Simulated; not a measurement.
**LuAs (Fm-3m): converging λ and the resistivity**

Aim: find which meshes, smearing and cutoff the coupling and resistivity of LuAs (Fm-3m) need.

Calculated with an electronic-structure code; DFT PBEsol, scalar-relativistic, plane waves, PAW.

### Step 1. The structure

The structure is cubic, space group Fm-3m (No. 225). The conventional cell has a = 5.676 Å, b = 5.676 Å, c = 5.676 Å, α = 90.00°, β = 90.00°, γ = 90.00°. Lu has 6 As at 2.84 Å nearest. Nearest to As lie 6 Lu at 2.84 Å. Farther neighbours are not listed.

### Step 2. Relaxation

The structure is brought to rest under this functional.

input.yaml

```yaml
crystal:
  lattice:
    - [0.0, 2.838190747, 2.838190747]
    - [2.838190747, 0.0, 2.838190747]
    - [2.838190747, 2.838190747, 0.0]
  atoms:
    - { symbol: Lu, position: [0.5, 0.5, 0.5] }
    - { symbol: As, position: [0.0, 0.0, 0.0] }
kpoints:
  mp_grid: { grid: [10, 10, 10] }
hamiltonian:
  xc: pbesol
scf:
  occupations: { method: gaussian, width: 0.1 }
output:
  forces: true
  stress: true
  eigenvalues: true
relax:
  adjacent_minimum: "off"
  f_tol: 0.005
  max_steps: 80
  cell: { stress_tol: 0.05 }
```

Run with:

```sh
$ dft run input.yaml --threads 4 --pin off --max-ram 10240MiB --backend cpu --events-out ev --progress --plain --runs-dir out
```

Numbers of over 12 decimals in the logs are rounded to 6 here.

The program printed:

```text
[the first part of the log is left out]
  E_xc         = -297.405636
  E_vxc        = -339.730697  (∫ρ·V_xc dr)
  E_paw        = -9048.154338  (= ΣΔE_a)
  E_vpaw       = 580.818388  (= ΣTr[D̂ρ^β])
  E_aug_tail   = 0.000039  (compensation charges beyond the density's cutoff)
  E_ewald      = -6050.892770
  E_core_change = 2.158596  (= ΣΔE_core)
  E_smearing   = -0.002463  (= −TS)
  E_closure    = -0.000000  (closes the sum)
  Σ components = -19427.442471   (vs F -19427.442471, Δ=0.00e0)
--- Forces (eV/Å), atoms counted from 1 ---
  atom   1  Lu     0.00000000    -0.00000000     0.00000000
  atom   2  As    -0.00000000     0.00000000    -0.00000000
  max |Σ_I F_I| component: 3.24e-28 eV/Å
--- Stress (GPa, compression-positive) ---
       -0.009342      -0.000000      -0.000000
       -0.000000      -0.009342      -0.000000
       -0.000000      -0.000000      -0.009342
  P = ⅓ Tr σ = -0.0093 GPa (-0.093 kbar)
--- Band table (eV; the first three rows and the last of 47) ---
  k-point 0: bands = ["-41.9693", "-20.6619", "-20.6619", "-20.6439", "-20.6439", "-20.6439", "-12.6290", "-12.6290", "-12.6290", "2.1774", "9.1767", "9.1767", "9.1767", "9.2203", "9.2709", "9.2709", "9.2709", "14.6446", "14.6446", "14.6446", "15.4058", "15.4058", "15.4058", "16.3730"]
  k-point 1: bands = ["-41.9689", "-20.6621", "-20.6621", "-20.6438", "-20.6437", "-20.6437", "-12.6449", "-12.6297", "-12.6297", "2.3105", "9.1716", "9.1823", "9.1823", "9.2224", "9.2673", "9.2673", "9.2711", "13.4453", "13.9578", "13.9578", "15.6665", "15.6665", "15.7753", "17.1665"]
  k-point 2: bands = ["-41.9678", "-20.6627", "-20.6627", "-20.6438", "-20.6435", "-20.6435", "-12.6861", "-12.6318", "-12.6318", "2.6868", "9.1564", "9.1985", "9.1985", "9.2281", "9.2583", "9.2583", "9.2715", "11.8196", "13.0530", "13.0530", "15.9726", "16.1630", "16.1630", "18.6414"]
  k-point 46: bands = ["-41.9635", "-20.6628", "-20.6610", "-20.6436", "-20.6427", "-20.6416", "-12.7358", "-12.7110", "-12.6831", "3.8309", "9.1953", "9.2185", "9.2329", "9.2478", "9.2494", "9.2571", "9.2677", "10.8871", "11.3040", "11.3552", "16.1914", "17.3809", "17.7797", "19.1654"]
--- Relaxed structure (4 steps of the walk, 3 accepted, 1 SCFs on fresh bases) ---
  F+E_penalty+E_count = -19427.44247144 eV   max|allowed force component| = 1.743e-28 eV/Å   (the final SCF, on the basis selected at the relaxed cell)
  cell:  # Å, volume = 44.1301 Å³
    - [0, 2.804799, 2.804799]
    - [2.804799, 0, 2.804799]
    - [2.804799, 2.804799, 0]
  atoms:
    - { symbol: Lu, position: [0.500000, 0.500000, 0.500000] }
    - { symbol: As, position: [0, 0, 0] }
```

It took 4.8 s on 4 threads of Arm Neoverse V2, shared host; peak memory 0.4 GiB; 17 s of CPU time.

Relaxation path:

```tsv
step	energy less that of the first step (eV)	largest force component (eV/Å)	pressure (GPa)	volume (Å³)
1	0.0000	0.0000	-2.82	45.73
2	0.0034	0.0000	3.64	42.42
3	-0.0148	0.0000	-0.18	44.22
4	-0.0149	0.0000	0.00	44.13
5	-0.0145	0.0000	-0.01	44.13
```

The log counts 1 steps on a newly chosen plane-wave basis, not all of them marked here; energy and pressure can jump at such steps. Relaxation step 2 was tried and not accepted.

```tsv
conventional cell, symmetrised	before	after	change
a (Å)	5.676	5.610	-1.2 %
b (Å)	5.676	5.610	-1.2 %
c (Å)	5.676	5.610	-1.2 %
volume (Å³/atom)	22.86	22.07	-3.5 %
```

The relaxed structure:

```xyz
2
Lattice="0.0000 2.8048 2.8048 2.8048 0.0000 2.8048 2.8048 2.8048 0.0000" Properties=species:S:1:pos:R:3 pbc="T T T"
Lu    2.8048    2.8048    2.8048
As    0.0000    0.0000    0.0000
```

Numbers from this step:

| Property | Result |
| --- | --- |
| pressure | -0.009342 GPa |
| volume per atom | 22.07 Å³ |
| metallic on mesh | yes |
| gap on the k-mesh | 0 eV |

The largest force is now zero by symmetry and the largest stress component 0.0093 GPa, small enough for phonons.

### Step 3. Electron–phonon run: k mesh 10×10×10

The k mesh carries the ground state and the response; it alone departs from the middle rung (q 2×2×2, k 8×8×8, scattering 12×12×12, Methfessel–Paxton 0.2 eV or Gaussian 0.15 eV for a magnet, default cutoff).

input.yaml

```yaml
crystal:
  lattice:
    - [0.0, 2.8047991491, 2.8047991491]
    - [2.8047991491, 0.0, 2.8047991491]
    - [2.8047991491, 2.8047991491, 0.0]
  atoms:
    - { symbol: Lu, position: [0.5, 0.5, 0.5] }
    - { symbol: As, position: [0.0, 0.0, 0.0] }
kpoints:
  mp_grid: { grid: [10, 10, 10] }
hamiltonian:
  xc: pbesol
scf:
  occupations: { method: methfessel_paxton, width: 0.2 }
output:
  eigenvalues: true
phonons:
  method: dfpt
  qmesh: [2, 2, 2]
  temperatures: { t_max: 1000, t_step: 50 }
  qpath:
    path:
      - [[0.0, 0.0, 0.0], [0.5, 0.0, 0.5], [0.625, 0.25, 0.625]]
      - [[0.375, 0.375, 0.75], [0.0, 0.0, 0.0], [0.5, 0.5, 0.5], [0.5, 0.25, 0.75], [0.5, 0.0, 0.5]]
    npoints: 10
  electrical_resistivity:
    mesh: [12, 12, 12]
    temperatures: [20.0, 50.0, 80.0, 100.0, 150.0, 200.0, 273.0, 300.0, 400.0, 500.0, 600.0, 800.0]
  superconductivity: { mesh: [12, 12, 12], eliashberg_equations: false }
```

The program printed:

```text
[...]
Crystal: 2 atoms, lattice volume = 44.130 Å³
Basis set: ecut = 420 eV, 869 PW (Γ), exchange–correlation on 54×54×54 points (8 copies of the dense FFT grid, shifted against one another)
Bands: 24, of which v1, the nominal top of the filled ones, is band 20 counted from 1 (19 counted from 0)
Symmetry: 48 space group operations
k-points: 47 of 1000
[...]
SCF iter   1: F=—  HF=-19427.444607 eV  |F-HF|=—  |Δ(HF+E_count)|=         —  Δρ=1.77e-3  dr2=1.59e-3  ethr=1.77e-3  ⟨swp⟩=5.4  Hψ=5379  notcnv=0
[...]
SCF iter  11: F=-19427.442141 eV  HF=-19427.442141 eV  |F-HF|=3.64e-12  |Δ(HF+E_count)|=  3.64e-12  S|Δr|=    0.00e0  Δρ=2.04e-8  dr2=1.09e-13  ethr=1.00e-12  ⟨swp⟩=7.0  Hψ=6624  notcnv=0
SCF 1 converged in 11 iterations: F = -19427.442141 eV  dr2 = 1.09e-13
[...]
iter 1 solved again at ethr=6.10e-9 eV; its pass at ethr=3.10e-3 eV (dr2=2.44e-6 eV) is discarded
SCF iter   1: F=—  HF=-19427.442140 eV  |F-HF|=—  |Δ(HF+E_count)|=         —  Δρ=4.12e-7  dr2=2.97e-11  ethr=6.10e-9  ⟨swp⟩=6.0  Hψ=11204  notcnv=0
eigensolver tolerance schedule: the retry pair's looser diagonalisation over-reported the residual by 82088.62 of it (diagonalisation noise at 0.19 of the residual, at the tolerance the schedule requests for it); recorded, not acted on — ethr = c·dr2/N_el stays at c = 1.0e-1
[...]
SCF iter   2: F=—  HF=-19427.442141 eV  |F-HF|=—  |Δ(HF+E_count)|=   1.38e-6  S|Δr|=    0.00e0  Δρ=2.06e-7  dr2=8.16e-12  ethr=1.00e-12  ⟨swp⟩=5.5  Hψ=8014  notcnv=0
SCF iter   3: F=-19427.442141 eV  HF=-19427.442141 eV  |F-HF|=0.00e0  |Δ(HF+E_count)|=  7.28e-12  S|Δr|=    0.00e0  Δρ=1.34e-7  dr2=2.33e-12  ethr=1.00e-12  ⟨swp⟩=3.9  Hψ=3688  notcnv=0
SCF 2 converged in 3 iterations: F = -19427.442141 eV  dr2 = 2.33e-12
phonons: the bands overlap, so this run is a metal and interpolates without the dipole-dipole term. If the crystal is really an insulator or semiconductor, its LO-TO splitting is missing
NSCF: frozen V_eff on 47 k-points
[...]
DFPT response loops at q = (0, 0, 0) (fractional): preconditioner auto → Kerker (q_TF=auto, 2.684 Å⁻¹) (partly filled bands, converged f_vac=0.000); β = 1.00, the filter's whole step (`scf.mixing.beta` (0.50) is not read by the response loops under this deck's `scf.mixing.preconditioner`; to damp them name `kerker` or `kerker_dos`, under which they read `scf.mixing.beta`, and type it under 1.00, their step now; both keys bind the ground state too); Broyden in place of MSR1
[...]
SCF iter   1: F=—  HF=-19427.444607 eV  |F-HF|=—  |Δ(HF+E_count)|=         —  Δρ=1.77e-3  dr2=1.59e-3  ethr=1.77e-3  ⟨swp⟩=5.4  Hψ=5379  notcnv=0
[...]
SCF iter  11: F=-19427.442141 eV  HF=-19427.442141 eV  |F-HF|=1.09e-11  |Δ(HF+E_count)|=  7.28e-12  S|Δr|=    0.00e0  Δρ=2.03e-8  dr2=1.09e-13  ethr=1.00e-12  ⟨swp⟩=4.1  Hψ=3839  notcnv=0
SCF 3 converged in 11 iterations: F = -19427.442141 eV  dr2 = 1.09e-13
[...]
SCF converged after 11 iterations
Stability not checked: this state was not tested for a lower state beside it, because cold or Methfessel-Paxton smearing, or corrected tetrahedra, fill the levels in a way that the test cannot read (fill_not_monotonic; see scf.lower_state_search)
Free energy (F): -19427.442141 eV
[...]
Internal energy: -19427.440225 eV  (E = F + TS)
E sigma→0 (E₀):  -19427.441662 eV
Entropy (-TS):   -0.001917 eV (-0.958 meV/atom)
Fermi energy:    13.959790 eV
Step filling:    the computed levels leave a gap of 0.0631 eV = 0.3 smearing widths at the electron count; against every level under it full and every level over it empty, smearing changes F+E_penalty+E_count by -1.098 meV and its σ→0 estimate by -0.619 meV
[...]
--- Band table (eV; the first three rows and the last of 47) ---
  k-point 0: bands = [... 16 lower, 9.2707, 14.6447, 14.6447, 14.6447, 15.4057, 15.4057, 15.4057, 16.3729]
  k-point 1: bands = [... 16 lower, 9.2709, 13.4454, 13.9578, 13.9578, 15.6664, 15.6664, 15.7753, 17.1664]
  k-point 2: bands = [... 16 lower, 9.2713, 11.8197, 13.0530, 13.0530, 15.9725, 16.1629, 16.1629, 18.6414]
  k-point 46: bands = [... 16 lower, 9.2675, 10.8871, 11.3040, 11.3552, 16.1914, 17.3808, 17.7796, 19.1653]
--- Phonons (Γ-DFPT): 2 representative perturbations + reference (Σ response iterations 8) ---
  ASR residual: 7.096e-6 → 0.000e0 eV/Å²; symmetrization residual: 2.262e-7 eV/Å²
  ASR residual per site (eV/Å²): 7.10e-6 2.05e-7
  Γ frequencies (cm⁻¹): 0.00 0.00 0.00 177.55 177.55 177.55
--- Phonons (arbitrary-q DFPT): 3 irreducible q on the 2×2×2 mesh ---
  q = [0.0000, 0.0000, 0.0000] (star 1, of the zone-centre solve; hermiticity 7.44e-8, symmetrization 2.21e-12): -0.00 0.00 0.00 177.55 177.55 177.55
  q = [0.0000, 0.0000, -0.5000] (star 4, 2 solved perturbations on 282 of 1000 k-point pairs; hermiticity 1.52e-13, symmetrization 2.78e-12): 97.59 97.59 148.93 169.54 169.54 199.95
  q = [0.0000, -0.5000, -0.5000] (star 3, 4 solved perturbations in 546 linear systems a pass and spin channel, the states on 171 of 1000 k-point pairs; hermiticity 1.95e-8, symmetrization 1.18e-12): 72.63 72.63 87.80 172.47 172.47 197.98
  sum rule: each row above includes the acoustic sum rule's correction from the zone centre's row sums; it moved no ω² by more than (0.11 cm⁻¹)²
  mesh force constants: q→R imaginary residual 3.50e-17; ASR residual 7.096e-6 → 0.000e0 eV/Å²; symmetrization residual 3.997e-15 eV/Å²
  interpolated dispersion: 62 rows × 6 modes
  density of states and harmonic sums: on the 20×20×20 q-mesh, interpolated from the force constants of a 2×2×2 supercell (no non-analytic term)
  largest difference from the sums on the solved wave vectors: F 7.77e-2 eV, S 1.10e-4 and C_V 3.23e-5 eV/K
  zero-point energy: 0.050826 eV/cell   skipped modes (ω ≤ 0): 3   left out of the sums: 6.25e-5 of the cell's modes: C_V's classical limit lies that fraction below 3 k_B per atom; for a crystal, a wire or a layer, F and S can be off by more, and a phonons.interpolated_qmesh denser along its periods is the remedy for the sampling
--- Electrical resistivity: potentials and phonons of a 2×2×2 supercell ---
  scattering by harmonic phonons alone, with no dipole-dipole term; scattering by other electrons, impurities, surfaces and spin disorder is left out, and so is spin–orbit coupling
  the resistivity is that of a variational response, whose dependence on the energy is improved iteratively
  at the Fermi level of each mesh (of a tensor a third of its trace):
           mesh   spin    states/(eV spin)  plasma energy (eV)         λ      λ_tr    ħω_log (meV)
       12×12×12                     0.1069              2.6706    0.1052    0.1124          17.865
          6×6×6                     0.1395              2.2284    0.1255    0.1275          19.068
          3×3×3                     0.1818              1.9470    0.1058    0.1143          18.202
  resistivity on the deck's mesh, µΩ·cm:
     T (K)       trace/3  mesh converged            xx            yy            zz    lowest order   relaxation time
     20.00     3.5919e-2              no     3.5919e-2     3.5919e-2     3.5919e-2       5.7699e-2         4.5858e-2
     50.00     6.3981e-1              no     6.3982e-1     6.3982e-1     6.3981e-1       8.8812e-1         6.4210e-1
     80.00      2.3233e0              no      2.3233e0      2.3233e0      2.3233e0        2.7533e0          2.2359e0
    100.00      3.7786e0              no      3.7786e0      3.7786e0      3.7786e0        4.2039e0          3.6069e0
    150.00      7.5202e0              no      7.5202e0      7.5202e0      7.5202e0        7.8538e0          7.1360e0
    200.00      1.1071e1              no      1.1071e1      1.1071e1      1.1071e1        1.1370e1          1.0497e1
    273.00      1.6009e1              no      1.6009e1      1.6009e1      1.6009e1        1.6331e1          1.5178e1
    300.00      1.7794e1              no      1.7795e1      1.7795e1      1.7794e1        1.8136e1          1.6872e1
    400.00      2.4305e1              no      2.4305e1      2.4305e1      2.4305e1        2.4745e1          2.3051e1
    500.00      3.0731e1              no      3.0731e1      3.0731e1      3.0731e1        3.1299e1          2.9150e1
    600.00      3.7102e1              no      3.7102e1      3.7102e1      3.7102e1        3.7823e1          3.5195e1
    800.00      4.9692e1              no      4.9692e1      4.9692e1      4.9692e1        5.0784e1          4.7123e1
  mean free path at 20 K (of a tensor a third of its trace): 17567 nm by what each carries, 14900 by the Fermi surface alone
[...]
the resistivity times a path that all electrons share, by the Fermi surface of the deck's mesh alone (a third of the trace): 5.352e-15 Ω·m²
  not converged in the mesh (λ; λ_tr; the resistivity at 20 K by 11.11 %; the resistivity at 50 K by 46.14 %; the resistivity at 80 K by 56.47 %; the resistivity at 100 K by 58.68 %; the resistivity at 150 K by 60.89 %; the resistivity at 200 K by 61.45 %; the resistivity at 273 K by 61.19 %; the resistivity at 300 K by 60.92 %; the resistivity at 400 K by 59.53 %; the resistivity at 500 K by 57.77 %; the resistivity [...]
  vibrations of 8 cells: unjudged by the run; compare a larger repeat
  the changes of the potential over all sites missed a rigid shift's by 0.00 % (the site terms' by 0.03 %)
  at the force constants' own smearing the fine mesh and the k-points of their solves give squared frequencies that differ by 1.3 % of the larger at the most, at (0, 0, 0)
--- Superconductivity: potentials and phonons of a 2×2×2 supercell ---
  pairing by harmonic phonons, in the closed forms alone; spin fluctuations are left out, and so is spin–orbit coupling
           mesh         λ    ħω_log (meV)  μ* declared at (meV)
       12×12×12    0.1052          17.865               20.242
          6×6×6    0.1255          19.068               20.767
          3×3×3    0.1058          18.202               19.365
  λ by the species' shares of the modes' patterns: Lu 0.0354, As 0.0698
  transition temperature on the deck's mesh (K), isotropic and anisotropic, restricted to the Fermi surface (FSR) and over the full bandwidth (FBW), and the last with the density of states resolved in a narrower window:
        μ*   McMillan   Allen–Dynes      iso. FSR      iso. FBW    aniso. FSR    aniso. FBW  narrow window
      0.08      0.000         0.000             -             -             -             -              -
      0.10          -             -             -             -             -             -              -
      0.12          -             -             -             -             -             -              -
      0.13          -             -             -             -             -             -              -
      0.14          -             -             -             -             -             -              -
      0.16          -             -             -             -             -             -              -
      0.20          -             -             -             -             -             -              -
  not judged without the Eliashberg equations: between neighbouring meshes, the two finest first, λ moves by 19.29 % and 15.67 %
  vibrations of 8 cells: unjudged by the run; compare a larger repeat
[...]
```

Run time: 81 s. Hardware: 4 threads; peak memory 1.6 GiB; 5.2 min of CPU time.

Numbers from this step:

- zero point energy: 0.05083 eV/cell
- share of imaginary modes in the plain interpolation between solved wavevectors: 0
- highest frequency, solved or plainly interpolated: 199.9 cm⁻¹
- Debye temperature (second moment): 268 K
- resistivity at 300 K: 17.79 μΩ cm
- coupling constant λ: 0.1052
- density of states at the Fermi level: 0.1069 states/eV a spin and cell
- log mean phonon energy ħω_log: 17.86 meV
- transport coupling constant λ_tr: 0.1124, 0.1124, 0.1124 (xx, yy, zz)
- Drude plasma energy: 2.671, 2.671, 2.671 eV (xx, yy, zz)
- resistivity times mean free path: 53.52, 53.52, 53.52 × 10⁻¹⁶ Ω m² (xx, yy, zz)
- second-moment phonon energy ħω₂: 20.24 meV
- coupling λ by branch: 0.00631, 0.00642, 0.0119, 0.0406, 0.0222, 0.0178 (branches by rank of frequency)

Solved on the 2×2×2 mesh alone; all other wavevectors are interpolated. Phonon branches along the path, in cm⁻¹:

```tsv
point	branch 1	branch 2	branch 3	branch 4	branch 5	branch 6
Γ	0	0	0	178	178	178
halfway	63	63	110	174	180	180
X	73	73	88	172	172	198
halfway	76	83	89	172	175	198
U	83	90	105	169	180	196
jump to K	83	90	105	169	180	196
halfway	72	83	119	165	184	186
Γ	0	0	0	178	178	178
halfway	70	70	105	173	173	189
L	98	98	149	170	170	200
halfway	92	93	127	167	183	194
W	88	88	107	163	191	191
halfway	79	89	90	169	179	197
X	73	73	88	172	172	198
```

The phonon branches as a text plot (rows in cm⁻¹):

```
    196 |         ***********                ************  ******
    187 |        *          *****          **          ******
    179 |*********      ****     **********         ***      **
    171 |   ****  **********     ****      ************      ****
    162 |                   *****                      ******
    154 |
    146 |                                      *****
    137 |                                           *
    129 |                   ****              *      **
    121 |                  *    *            *         *
    112 |      **                                       **
    104 |        *       **      *          *             ***
     96 |    **   **        ***                ********      *
     87 |           ************           *  *       ***********
     79 |   *          ****    ** **         *              ****
     71 |       *******         **        * *                  **
     62 |      *                 *         *
     54 |  * **                   ***
     46 |   *                     **     **
     37 |                           *
     29 | **                         *   *
     21 |                            *  *
     12 | *                             *
      4 |*                            **
         Γ           X  U|K            Γ         L        W     X
```

The Eliashberg function α²F has structure finer than the step of the table below, so its rows give means over 1 meV, whole bins alone (the curve runs from 0.1 to 25.5 meV). Peaks (meV: height): α²F 22.1: 0.787; α²F tr 22.1: 0.752.

Eliashberg function α²F against phonon energy; means over each step:

```tsv
phonon energy (meV)	α²F	α²F tr
1	0	0
2	1.6e-4	5.0e-5
3	0.00111	5.3e-4
4	0.00211	0.00142
5	0.00342	0.00291
6	0.00460	0.00439
7	0.00585	0.00653
8	0.00802	0.0106
9	0.0176	0.0239
10	0.0190	0.0238
11	0.0142	0.0178
12	0.00917	0.0113
13	0.00843	0.00916
14	0.0120	0.0118
15	0.00798	0.00793
16	0.00175	0.00220
17	5.9e-5	1.2e-4
18	0	0
19	0	0
20	0	0
21	0.00228	0.00218
22	0.545	0.534
23	0.224	0.251
24	0.121	0.144
```

Resistivity, by row:

```tsv
T (K)	ρ_xx (μΩ cm)	ρ_yy	ρ_zz	ρ by Ziman's lowest order, mean	ρ by relaxation times, mean	within 2 % of the coarser mesh
20	0.03592	0.03592	0.03592	0.0577	0.04586	no
50	0.6398	0.6398	0.6398	0.8881	0.6421	no
80	2.323	2.323	2.323	2.753	2.236	no
100	3.779	3.779	3.779	4.204	3.607	no
150	7.52	7.52	7.52	7.854	7.136	no
200	11.07	11.07	11.07	11.37	10.5	no
273	16.01	16.01	16.01	16.33	15.18	no
300	17.79	17.79	17.79	18.14	16.87	no
400	24.31	24.31	24.3	24.74	23.05	no
500	30.73	30.73	30.73	31.3	29.15	no
600	37.1	37.1	37.1	37.82	35.19	no
800	49.69	49.69	49.69	50.78	47.12	no
```

(Continued in part 2 of 7.)

[Logs are printed without paths, hosts, clocks, repeated set-up lines and the standing remarks that a program may print on its own settings, such as how far it seeks lower states.]

[Hosts, paths, dates, database ids (printed as entryN), source tags and the programs' standing remarks are cut or masked in the printed files.]
